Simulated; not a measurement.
System: armchair MoS2 nanoribbon (N = 6, bare edges).

The cell holds 18 atoms: 6 Mo and 12 S. Its edges and angles: a = 14.950 Å, b = 10.120 Å, c = 5.448 Å, α = 90.0°, β = 90.0°, γ = 90.0°. Vacuum lies along a and b. The structure's axis is c.

```xyz
18
Lattice="14.9500 0.0000 0.0000 0.0000 10.1200 0.0000 0.0000 0.0000 5.4483" Properties=species:S:1:pos:R:3
Mo    3.6727    5.0600    0.1075
Mo    6.6747    5.0600    5.4183
Mo    9.9518    5.0600    0.0484
S     3.4036    6.6138    1.7681
S     3.4036    3.5062    1.7681
S     6.6347    6.5963    1.8236
S     6.6347    3.5237    1.8236
S     9.8444    6.6635    1.7936
S     9.8444    3.4565    1.7936
Mo    4.9982    5.0600    2.7726
Mo    8.2753    5.0600    2.6941
Mo   11.2773    5.0600    2.8316
S     5.1056    6.6635    4.5178
S     5.1056    3.4565    4.5178
S     8.3153    6.5963    4.5478
S     8.3153    3.5237    4.5478
S    11.5464    6.6138    4.4922
S    11.5464    3.5062    4.4922
```

Level of theory: DFT LDA, plane waves, PAW; bands of a perfect wire at the PBE geometry. Settings: cutoff 420 eV, 1×1×12 k-mesh, Fermi-Dirac occupations, smearing width 0.05 eV, PAW set soft 2.

What does the calculation give for the electronic bands?

The 156 valence electrons fill 78 bands exactly, which allows a gap. On this path the gap is indirect, 0.39 eV, with the valence top at Γ and the conduction bottom between Γ and Z. The least direct gap is 0.42 eV.

Electronic bands along the path, in eV, zero at the Fermi level:

```csv
point,band 75,band 76,band 77,band 78,band 79,band 80,band 81,band 82
Γ,-0.55,-0.45,-0.36,-0.17,0.24,0.27,0.30,0.36
halfway,-0.54,-0.44,-0.39,-0.31,0.22,0.39,0.53,0.55
Z,-0.46,-0.46,-0.41,-0.41,0.35,0.35,0.83,0.83
```

The run (SCF and bands, LDA, MoS2, 18 atoms, k-mesh 1×1×12, cutoff 420 eV) took 43 s on 8 threads of Arm Neoverse V2, shared host.

[Logs are printed without paths, hosts, clocks, repeated set-up lines and the standing remarks that a program may print on its own settings, such as how far it seeks lower states.]

[Hosts, paths, dates, database ids (printed as entryN), source tags and the programs' standing remarks are cut or masked in the printed files.]
